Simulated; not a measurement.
```cif
data_ge2p4w
_symmetry_space_group_name_H-M 'P 1'
_symmetry_Int_Tables_number 1
_cell_length_a 3.4965
_cell_length_b 3.4965
_cell_length_c 40.1621
_cell_angle_alpha 90.000
_cell_angle_beta 90.000
_cell_angle_gamma 120.000
_cell_volume 425.21
loop_
_atom_site_label
_atom_site_type_symbol
_atom_site_fract_x
_atom_site_fract_y
_atom_site_fract_z
_atom_site_occupancy
P1 P 0.00000 0.00000 0.22409 1
Ge2 Ge 0.33333 0.66667 0.25170 1
P3 P 0.33333 0.66667 0.30943 1
W4 W 0.00000 0.00000 0.34418 1
P5 P 0.33333 0.66667 0.37894 1
Ge6 Ge 0.33333 0.66667 0.43665 1
P7 P 0.00000 0.00000 0.46428 1
P8 P 0.33333 0.66667 0.53579 1
Ge9 Ge 0.66667 0.33333 0.56334 1
P10 P 0.66667 0.33333 0.62108 1
W11 W 0.33333 0.66667 0.65582 1
P12 P 0.66667 0.33333 0.69057 1
Ge13 Ge 0.66667 0.33333 0.74830 1
P14 P 0.33333 0.66667 0.77591 1
_calc_subject 'WGe2P4 bilayer (AB) in a perpendicular field'
_calc_method 'plane-wave DFT, PBE-D4, built-in PAW (and 1 further level or step)'
_calc_program 'unnamed code'
_calc_settings_of_one_run 'cutoff 420 eV, 18×18×1 k-mesh, Fermi-Dirac occupations, smearing width 0.02585 eV, 2 layers, stack WGe2P4 bilayer (AB), PAW set soft 2'
_calc_cost '9 runs, 27 min in all on 4 threads of Intel Xeon Platinum 8488C (Sapphire Rapids), shared host (the runs of this entry)'
_calc_notes 'The program’s warnings: xc potential rough in thin density. Semilocal functionals give gaps that are too small, and excitons are not included. Spin-orbit coupling is left out, which matters for the bands of elements this heavy. The outer anions sit over the metal atoms, one of several polytypes of such layers and not the lowest for every compound.'
_calc_gap_without_field '0.237 eV'
_calc_ionisation_energy_upper_face '4.99 eV'
_calc_electron_affinity_upper_face '4.75 eV'
_calc_step_between_the_vacuum_levels '0.0727 eV'
_calc_equivalent_conductor_thickness_atoms_held '23.1 Å'
```

[Logs are printed without paths, hosts, clocks, repeated set-up lines and the standing remarks that a program may print on its own settings, such as how far it seeks lower states.]

[Hosts, paths, dates, database ids (printed as entryN), source tags and the programs' standing remarks are cut or masked in the printed files.]

[Maps of the electrostatic potential energy from the program leave out the sawtooth potential of an applied field or a dipole correction, so their vacuum need not be flat; planar profiles and work functions include it.]
